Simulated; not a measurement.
Computed results, one entry a study.

## Y (model cell, started as body-centred cubic): from the cell to its phonons

Symmetry: Im-3m, No. 229, cubic system. Conventional cell: a = 4.040 Å, b = 4.040 Å, c = 4.040 Å, α = 90.00°, β = 90.00°, γ = 90.00°. Nearest to Y lie 8 Y at 3.50 Å.

```xyz
1
Lattice="-2.0200 2.0200 2.0200 2.0200 -2.0200 2.0200 2.0200 2.0200 -2.0200" Properties=species:S:1:pos:R:3 pbc="T T T"
Y     0.0000    0.0000    0.0000
```

```
method                                                  : DFT PBE, scalar-relativistic, plane waves, PAW; PAW set soft_1
program                                                 : unnamed code
settings of one run                                     : cutoff 420 eV, 16×16×16 k-mesh, 4×4×4 q-mesh, Methfessel-Paxton occupations, smearing width 0.2 eV, PAW set soft 1
cost                                                    : 3 runs, 67 s in all on 8 threads of Arm Neoverse V1, shared host (the runs of this entry)
notes                                                   : This is not the structure that Y takes at ambient pressure and room temperature (hexagonal, No. 194); it is a model or a phase of other conditions. The program’s warnings: vibrations at or below zero. With no gap, or one that is small against the smearing, the frequencies hang on the k mesh and the smearing, most of all near Kohn anomalies. The starting cell was built on a prototype and not taken from a measurement, so the phase need not exist. These are harmonic frequencies at zero temperature: anharmonic shifts, linewidths and thermal expansion are left out.
space group after relaxation (within 0.01 Å)            : Im-3m
volume per atom                                         : 33.0 Å³
electronic character                                    : no gap on this mesh
lowest mode on the q mesh (acoustic modes at Γ apart)   : -68.1 cm⁻¹
highest frequency on the path or at a solved wavevector : 138 cm⁻¹
imaginary modes on the 4×4×4 q mesh                     : yes
```

Modes are clearly imaginary (beyond 10i cm⁻¹) at 3 of the 8 irreducible wavevectors, most at q = (0, 0, -0.5) (68.1i cm⁻¹), so this structure is not a minimum of the energy. With no gap, or one that is small against the smearing, the frequencies hang on the k mesh and the smearing, most of all near Kohn anomalies.

[Logs are printed without paths, hosts, clocks, repeated set-up lines and the standing remarks that a program may print on its own settings, such as how far it seeks lower states.]

[Hosts, paths, dates, database ids (printed as entryN), source tags and the programs' standing remarks are cut or masked in the printed files.]
